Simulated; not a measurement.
# Rh(100) / 4 layers LiF / Rh(100): current against voltage, part 2 of 2

How does Rh(100) / 4 layers LiF / Rh(100) conduct as the bias rises, and where does the voltage fall?

unnamed code; plane-wave DFT, PBE+D3(BJ), PAW files; relaxation of a short slab with its lowest layers held; PAW set soft_1 (the session's first sound run).

So far. Step 2 (Relaxation of a short slab): The largest force component on a free atom ends at 0.020 eV/Å, under the tolerance of 0.03, after 7 steps.

## 3. Current against voltage

Bulk layers are now laid under and over the relaxed middle, so that the leads repeat exactly. The density is solved on a 7×7 mesh with one point along the slab's normal, since vacuum closes the cell; the transmission takes a finer 20×20 mesh, because tunnelling weighs small parts of the zone. The current is taken at 300 K, and the energy step of 0.036 eV resolves that Fermi function; the density is filled with the wider smearing of 0.1 eV, which the coarser mesh needs. The outer part of each lead acts as a reservoir.

This step: plane-wave DFT, PBE, PAW files; density and current solved under bias between two reservoirs (Landauer), middle relaxed in a short slab, bulk layers laid on; PAW set soft_1.

System of this step: Rh(100) / 4 layers LiF / Rh(100). The cell holds 33 atoms: 25 Rh, 4 F and 4 Li. Cell: a = 2.689 Å, b = 2.689 Å, c = 69.102 Å, α = 90.0°, β = 90.0°, γ = 90.0°. It derives from LiF and Rh. Regions: left lead, 13 atoms (13 Rh); barrier, 8 atoms (4 F and 4 Li); right lead, 12 atoms (12 Rh). Vacuum lies along c.

input.yaml

```yaml
crystal:
  lattice:
    - [2.6891977995, 0.0, 0.0]
    - [0.0, 2.6891977995, 0.0]
    - [0.0, 0.0, 69.1020050361]
  atoms:
    - { symbol: Rh, position: [0.0, 0.0, 0.1012995209] }
    - { symbol: Rh, position: [0.5, 0.5, 0.1288175357] }
    - { symbol: Rh, position: [0.0, 0.0, 0.1563355505] }
    - { symbol: Rh, position: [0.5, 0.5, 0.1838535654] }
    - { symbol: Rh, position: [0.0, 0.0, 0.2113715802] }
    - { symbol: Rh, position: [0.5, 0.5, 0.238889595] }
    - { symbol: Rh, position: [0.0, 0.0, 0.2664076099] }
    - { symbol: Rh, position: [0.5, 0.5, 0.2939256247] }
    - { symbol: Rh, position: [0.0, 0.0, 0.3214436396] }
    - { symbol: Rh, position: [0.5, 0.5, 0.3489616544] }
    - { symbol: Rh, position: [0.0, 0.0, 0.3764796692] }
    - { symbol: Rh, position: [0.5, 0.5, 0.4039851706] }
    - { symbol: Rh, position: [0.0, 0.0, 0.4307802607] }
    - { symbol: F, position: [0.0, 0.0, 0.4686816821] }
    - { symbol: Li, position: [0.5, 0.5, 0.4681249654] }
    - { symbol: F, position: [0.5, 0.5, 0.4987566901] }
    - { symbol: Li, position: [0.0, 0.0, 0.498742676] }
    - { symbol: F, position: [0.0, 0.0, 0.5288363318] }
    - { symbol: Li, position: [0.5, 0.5, 0.5286155486] }
    - { symbol: F, position: [0.5, 0.5, 0.558821279] }
    - { symbol: Li, position: [0.0, 0.0, 0.5591686982] }
    - { symbol: Rh, position: [0.5, 0.5, 0.5967657749] }
    - { symbol: Rh, position: [0.0, 0.0, 0.6235203308] }
    - { symbol: Rh, position: [0.5, 0.5, 0.6510383456] }
    - { symbol: Rh, position: [0.0, 0.0, 0.6785563604] }
    - { symbol: Rh, position: [0.5, 0.5, 0.7060743753] }
    - { symbol: Rh, position: [0.0, 0.0, 0.7335923901] }
    - { symbol: Rh, position: [0.5, 0.5, 0.761110405] }
    - { symbol: Rh, position: [0.0, 0.0, 0.7886284198] }
    - { symbol: Rh, position: [0.5, 0.5, 0.8161464346] }
    - { symbol: Rh, position: [0.0, 0.0, 0.8436644495] }
    - { symbol: Rh, position: [0.5, 0.5, 0.8711824643] }
    - { symbol: Rh, position: [0.0, 0.0, 0.8987004791] }
kpoints:
  mp_grid: { grid: [7, 7, 1] }
hamiltonian:
  xc: pbe
  pseudopotentials: { kind: paw, paw: { folder: soft_1 } }
scf:
  occupations: { method: fermi_dirac, width: 0.1 }
  max_iter: 80
output:
  current_voltage:
    leads: [[4, 6], [27, 29]]
    bias: [0.25, 0.5, 1.0]
    kmesh: [20, 20]
    de: 0.036
    electrode_ends: [12, 21]
  write_potential: true
  write_density: true
  volumetric_format: npy
  elf: true
```

Run with:

```sh
dft run input.yaml --threads 4 --pin off --max-ram 15360MiB --backend cpu --events-out ev --progress --plain --runs-dir out
```

Numbers of over 12 decimals in the logs are rounded to 6 here.

Log:

```text
[...]
Crystal: 33 atoms, lattice volume = 499.731 Å³
Basis set: ecut = 420 eV, 9899 PW (Γ)
Bands: 279, of which v1, the nominal top of the filled ones, is band 233 counted from 1 (232 counted from 0)
Symmetry: 8 space group operations
[...]
k-points: 10 of 49
[...]
SCF iter   1: F=—  HF=-164149.625429 eV  |F-HF|=—  |Δ(HF+E_count)|=         —  Δρ=1.02e-1  dr2=1.90e2  ethr=3.10e-3  ⟨swp⟩=6.1  Hψ=9769  notcnv=0  defer=52
[...]
SCF iter  13: F=-164134.301336 eV  HF=-164134.301336 eV  |F-HF|=1.71e-8  |Δ(HF+E_count)|=   1.95e-8  Δρ=8.92e-7  dr2=2.12e-8  ethr=2.15e-11  ⟨swp⟩=4.4  Hψ=5644  notcnv=0
SCF 1 converged in 13 iterations: F = -164134.301336 eV  dr2 = 2.12e-8
[...]
bias +0 V, iteration  1: dr2 3.68e-2 eV, mean Fermi level 15.1653 eV
bias +0 V, iteration  2: dr2 5.20e-3 eV, mean Fermi level 15.1696 eV
bias +0 V, iteration  3: dr2 3.41e-4 eV, mean Fermi level 15.1666 eV
bias +0 V, iteration  4: dr2 9.32e-6 eV, mean Fermi level 15.1675 eV
bias +0 V, iteration  5: dr2 2.14e-6 eV, mean Fermi level 15.1682 eV
bias +0 V, iteration  6: dr2 2.43e-7 eV, mean Fermi level 15.1682 eV
bias +0 V, iteration  7: dr2 4.52e-8 eV, mean Fermi level 15.1683 eV
bias +0.25 V, iteration  1: dr2 4.26e2 eV, mean Fermi level 15.1596 eV
bias +0.25 V, iteration  2: dr2 4.52e1 eV, mean Fermi level 15.1663 eV
bias +0.25 V, iteration  3: dr2 9.20e-1 eV, mean Fermi level 15.1637 eV
bias +0.25 V, iteration  4: dr2 1.14e-2 eV, mean Fermi level 15.1646 eV
bias +0.25 V, iteration  5: dr2 1.01e-4 eV, mean Fermi level 15.1646 eV
bias +0.25 V, iteration  6: dr2 4.10e-5 eV, mean Fermi level 15.1646 eV
bias +0.25 V, iteration  7: dr2 7.31e-6 eV, mean Fermi level 15.1646 eV
bias +0.25 V, iteration  8: dr2 8.36e-7 eV, mean Fermi level 15.1646 eV
bias +0.25 V, iteration  9: dr2 4.49e-8 eV, mean Fermi level 15.1646 eV
bias +0.5 V, iteration  1: dr2 7.72e-6 eV, mean Fermi level 15.1610 eV
bias +0.5 V, iteration  2: dr2 9.41e-7 eV, mean Fermi level 15.1610 eV
bias +0.5 V, iteration  3: dr2 3.29e-7 eV, mean Fermi level 15.1611 eV
bias +0.5 V, iteration  4: dr2 6.95e-8 eV, mean Fermi level 15.1611 eV
bias +1 V, iteration  1: dr2 4.43e-5 eV, mean Fermi level 15.1539 eV
bias +1 V, iteration  2: dr2 1.43e-5 eV, mean Fermi level 15.1540 eV
bias +1 V, iteration  3: dr2 6.71e-6 eV, mean Fermi level 15.1541 eV
bias +1 V, iteration  4: dr2 6.54e-7 eV, mean Fermi level 15.1542 eV
bias +1 V, iteration  5: dr2 6.88e-8 eV, mean Fermi level 15.1542 eV
transmission: 357 of 3564 steps passed
transmission: 716 of 3564 steps passed
[...]
transmission: 3630 of 3630 steps passed
[...]
SCF converged after 13 iterations
Free energy (F): -164134.301336 eV
[...]
Internal energy: -164133.248606 eV  (E = F + TS)
E sigma→0 (E₀):  -164133.774971 eV
Entropy (-TS):   -1.052730 eV (-31.901 meV/atom)
Fermi energy:    15.164306 eV
[...]
--- Band table (eV; the first three rows and the last of 10) ---
  k-point 0: bands = [... 229 lower, 14.8105, 14.8394, 14.8394, 14.9062, 15.0018, 15.1139, 15.1356, 15.1700, ... 42 higher]
  k-point 1: bands = [... 229 lower, 14.4917, 14.5106, 14.5710, 14.6152, 14.6457, 14.6725, 14.7613, 14.7798, ... 42 higher]
  k-point 2: bands = [... 229 lower, 14.6830, 14.7009, 14.7116, 14.7416, 14.7846, 14.8176, 14.8184, 14.8809, ... 42 higher]
  k-point 9: bands = [... 229 lower, 15.8275, 15.8285, 15.8315, 15.8315, 15.8345, 15.8365, 15.8435, 15.8506, ... 42 higher]
--- Current–voltage curve ---
  leads      : [4, 6] from 7.00 to 27.92 and [27, 29] from 43.09 to 62.10 Å, reservoirs outside 20.31 and 50.00
  electrodes : end at 29.77 and 41.24 Å
  density    : 313 bands, filled at a thermal energy of 1.000e-1 eV; current at 300 K
  bias (V)   current (A)   every other point   every other energy   edges, levels   drop (V)   electrons moved   misfit (meV)   iterations
        +0      0.0000e0            0.0000e0             0.0000e0        0.0000e0     +0.000            0.00e0           21.9   7
     +0.25    1.8604e-10          1.8085e-10           1.8745e-10      4.3707e-10     +0.249           1.02e-3           22.2   9
      +0.5    3.9093e-10          3.5897e-10           3.9015e-10       1.0461e-8     +0.499           2.05e-3           22.4   4
        +1    6.1973e-10          6.3481e-10           6.2135e-10      7.5218e-10     +0.997           4.11e-3           22.9   5
  At 0 V the conductance is 9.8006e-10 S, 1.3552e10 S/m².
```

Elapsed: 28 min, on 4 threads of Arm Neoverse V1, shared host; peak memory 4.1 GiB.

This run has no spin polarisation although its electron count is odd.

This step gave:

| Item | Value |
| --- | --- |
| free energy | -164134.3013 eV |
| energy at zero smearing | -164133.7750 eV |
| Fermi energy | 15.16 eV |
| conductance at 0 V | 1.36e10 S/m² |
| conductance at 0 V per cell | 1.26e-5 G₀ |
| current at 0.25 V | 1.86e-10 A |
| voltage drop at 0.25 V | 0.2493 V |
| current at 0.5 V | 3.91e-10 A |
| voltage drop at 0.5 V | 0.4986 V |
| current at 1 V | 6.20e-10 A |
| voltage drop at 1 V | 0.9974 V |
| cell area | 7.232 Å² |
| I/V at the lowest positive bias, per cell | 9.60e-6 G₀ |

Cell area 7.232 Å². Table of current through one cell, I by bias:

| bias (V) | current through one cell, I (nA) |
| --- | --- |
| 0.000 | 0 |
| 0.250 | 0.186 |
| 0.500 | 0.391 |
| 1.000 | 0.620 |

Curves for up to five of the biases; the window between the two Fermi levels is ±V/2. Transmission per spin, zone mean against energy, zero at the mean Fermi level; read off at these points:

| energy (eV) | 0 V | 0.25 V | 0.5 V | 1 V |
| --- | --- | --- | --- | --- |
| -0.792 | - | - | - | 6.0e-6 |
| -0.684 | - | - | - | 5.8e-6 |
| -0.576 | - | - | - | 5.4e-6 |
| -0.468 | - | - | 1.4e-5 | 7.7e-6 |
| -0.324 | - | 1.5e-5 | 1.2e-5 | 7.7e-6 |
| -0.252 | 2.7e-5 | 1.3e-5 | 1.2e-5 | 1.2e-5 |
| -0.216 | 2.1e-5 | 1.2e-5 | 1.1e-5 | 1.1e-5 |
| -0.180 | 4.2e-5 | 1.1e-5 | 1.1e-5 | 1.0e-5 |
| -0.108 | 1.1e-5 | 1.2e-5 | 1.1e-5 | 1.0e-5 |
| 0.000 | 1.0e-5 | 8.4e-6 | 1.2e-5 | 9.6e-6 |
| 0.072 | 1.1e-5 | 7.2e-6 | 1.0e-5 | 8.2e-6 |
| 0.108 | 8.0e-6 | 9.1e-6 | 1.1e-5 | 7.4e-6 |
| 0.216 | 6.3e-6 | 6.6e-6 | 6.4e-6 | 5.7e-6 |
| 0.324 | - | 5.3e-6 | 4.3e-6 | 6.3e-6 |
| 0.468 | - | - | 3.6e-6 | 4.4e-6 |
| 0.576 | - | - | - | 4.5e-6 |
| 0.684 | - | - | - | 4.6e-6 |
| 0.792 | - | - | - | 4.2e-6 |

Open channels of the leads at 0 V, zone mean against energy, zero at the Fermi level:

| energy (eV) | channels left | channels right |
| --- | --- | --- |
| -0.288 | 2.13 | 2.13 |
| -0.252 | 2.12 | 2.12 |
| -0.216 | 2.1 | 2.1 |
| -0.180 | 2.2 | 2.2 |
| -0.144 | 2.15 | 2.15 |
| -0.108 | 2.12 | 2.12 |
| -0.072 | 2.16 | 2.14 |
| -0.036 | 2.14 | 2.14 |
| 0.000 | 2.21 | 2.23 |
| 0.036 | 2.24 | 2.23 |
| 0.072 | 2.28 | 2.28 |
| 0.108 | 2.33 | 2.3 |
| 0.144 | 2.38 | 2.35 |
| 0.180 | 2.45 | 2.45 |
| 0.216 | 2.44 | 2.44 |
| 0.252 | 2.46 | 2.46 |
| 0.288 | 2.47 | 2.47 |

The Hartree potential energy less that at 0 V, planar mean by z:

| z (Å) | 0.25 V (eV) | 0.5 V (eV) | 1 V (eV) |
| --- | --- | --- | --- |
| 0.0 | -0.00251 | -0.00554 | -0.0126 |
| 2.5 | 0.0552 | 0.110 | 0.221 |
| 5.0 | 0.110 | 0.221 | 0.442 |
| 7.5 | 0.121 | 0.243 | 0.485 |
| 10.0 | 0.121 | 0.243 | 0.486 |
| 12.5 | 0.121 | 0.243 | 0.486 |
| 15.0 | 0.121 | 0.243 | 0.486 |
| 17.5 | 0.121 | 0.242 | 0.485 |
| 20.0 | 0.121 | 0.243 | 0.486 |
| 22.5 | 0.121 | 0.243 | 0.486 |
| 25.0 | 0.121 | 0.243 | 0.486 |
| 27.5 | 0.122 | 0.243 | 0.487 |
| 30.0 | 0.122 | 0.244 | 0.488 |
| 32.5 | 0.0830 | 0.166 | 0.332 |
| 35.0 | 0.0136 | 0.0272 | 0.0545 |
| 37.5 | -0.0615 | -0.123 | -0.246 |
| 40.0 | -0.123 | -0.246 | -0.491 |
| 42.5 | -0.129 | -0.258 | -0.515 |
| 45.0 | -0.129 | -0.257 | -0.514 |
| 47.5 | -0.128 | -0.257 | -0.513 |
| 50.0 | -0.128 | -0.255 | -0.511 |
| 52.5 | -0.128 | -0.256 | -0.512 |
| 55.0 | -0.129 | -0.257 | -0.514 |
| 57.5 | -0.129 | -0.258 | -0.515 |
| 60.0 | -0.129 | -0.258 | -0.516 |
| 62.5 | -0.129 | -0.258 | -0.515 |
| 65.0 | -0.0966 | -0.194 | -0.392 |
| 67.5 | -0.0395 | -0.0798 | -0.162 |

ELF in the ca plane at fractional y = 0.000, with atoms of Rh and F and Li within 0.2 Å of it. It is the smooth field of the valence electrons, not physical close to the nuclei.

Ten even steps from '0' (0.16 × 1e-1) to '9' (9.48 × 1e-1), each cell a mean:
```
87785038503777861178101222223577632112257764
68873001001688740000001222222355422222235542
35530000000245410000001222222233222222222322
00000000000000000000001222222222222222222222
12210000000122100000001222222222222222222222
57752000001477630000001222222244322222224432
78874015202787861044001222222567532212246763
86685059703875871299301222223677642111257775
```
Columns run along c (16.0 Å, from fractional 0.46 to 0.69 of the cell), rows up along a (2.7 Å). Atoms in or near the plane, at fractional coordinates: F at (0.47, 0.00), Li at (0.50, 0.00), F at (0.53, 0.00), Li at (0.56, 0.00), Rh at (0.62, 0.00), Rh at (0.68, 0.00).

Electrostatic potential energy in the ca plane at fractional y = 0.000, with atoms of Rh and F and Li within 0.2 Å of it. With pseudopotentials it is smooth inside the atoms' cores, unlike the true potential.

Values in eV, 5 rows by 16 columns, each cell a mean:
```
-13   8  -4   8  -9   4  -1   5  18  18 -10 -44  10  17 -25 -33
 15  17  14  16  16  17  15  16  18  16  10  -2  15  15   5   2
 17  18  17  17  17  18  17  17  17  15  15  12  15  15  14  13
  8  15  10  14  10  14  11  13  18  16   4 -18  13  16  -6 -11
-21   4 -11   5 -16  -1  -6   0  18  18 -15 -49   8  17 -31 -39
```
Columns run along c (16.0 Å, from fractional 0.46 to 0.69 of the cell; values clipped at the 3rd and 97th percentile), rows up along a (2.7 Å). Atoms in or near the plane, at fractional coordinates: F at (0.47, 0.00), Li at (0.50, 0.00), F at (0.53, 0.00), Li at (0.56, 0.00), Rh at (0.62, 0.00), Rh at (0.68, 0.00).

Valence density in the ca plane at fractional y = 0.000, with atoms of Rh and F and Li within 0.2 Å of it. It is the smooth field of the valence electrons, not physical close to the nuclei.

Ten even steps from '0' (0 e/Å³) to '9' (13 e/Å³), each cell a mean:
```
00148720000003784000046200023000264100131000
00013310000001331000011000000000011000000000
00000000000000000000000000000000000000000000
00000000000000000000000000000000000000000000
00000000000000000000000000000000000000000000
00012100000000121000000000000000000000000000
00036520000002563000024100011000143000010000
00159830000003895100159400045000396100162000
```
Columns run along c (16.0 Å, from fractional 0.35 to 0.58 of the cell), rows up along a (2.7 Å). Atoms in or near the plane, at fractional coordinates: Rh at (0.38, 0.00), Rh at (0.43, 0.00), F at (0.47, 0.00), Li at (0.50, 0.00), F at (0.53, 0.00), Li at (0.56, 0.00).

The biased cycles converged, and the potential of a lead differs from one period to the next by at most 23 meV, within some hundredths of an eV as wanted.

By hand: at 1 V the transmission averages 8.6e-6 per spin between −V/2 and V/2, so I ≈ G0 T V = 7.748×10⁻⁵ S × 8.6e-6 × 1 V = 6.6e-10 A, against 6.2e-10 A from the program's sum.

## 4. Differences of the sweep

This step: plane-wave DFT, PBE, PAW files; density and current solved under bias between two reservoirs (Landauer), differences of the sweep; PAW set soft_1.

dI/dV by differences against bias:

| bias (V) | dI/dV by differences (G0 a cell) |
| --- | --- |
| 0.125 | 9.6e-6 |
| 0.375 | 1.1e-5 |
| 0.750 | 5.9e-6 |

## 5. Results

| Item | Value |
| --- | --- |
| conductance at 0 V | 1.4e10 S/m² |
| current density at 0.25 V | 2.57e9 A/m² |
| current density at 0.5 V | 5.41e9 A/m² |
| current density at 1 V | 8.57e9 A/m² |
| voltage drop at 1 V | 0.997 V |

What this shows: The junction passes 8.6e9 A/m² at 1 V and has a conductance of 1.4e10 S/m² at 0 V. With 1.3e-5 G0 per surface cell the junction is in the tunnelling regime. 99.7 % of the bias falls between the cuts in the two leads at 1 V, the rest at the reservoirs. I/V changes by a factor of 0.83 from 0.25 to 1 V: the curve is sublinear. The conductance at 0 V is 1.3 times I/V at 0.25 V: the program adds narrow levels between its energy steps, which lift the value at 0 V over the thermal mean of the listed points, 9.6e-6, and weigh less under bias. The program's estimate of what unresolved edges and levels may hide is 27 times the current at worst; it passes a fifth at 0.25, 0.5 and 1 V, so those currents, and ratios taken from them, are uncertain by as much. On every other k-point the current differs by up to 8.2 % (at 0.5 V), a sign, though no proof, that the mesh serves. A semilocal functional makes the barrier's gap too small, which is expected to leave the current too high. The LiF is strained by -5.5 % in plane.

[Logs are printed without paths, hosts, clocks, repeated set-up lines and the standing remarks that a program may print on its own settings, such as how far it seeks lower states.]

[Hosts, paths, dates, database ids (printed as entryN), source tags and the programs' standing remarks are cut or masked in the printed files.]
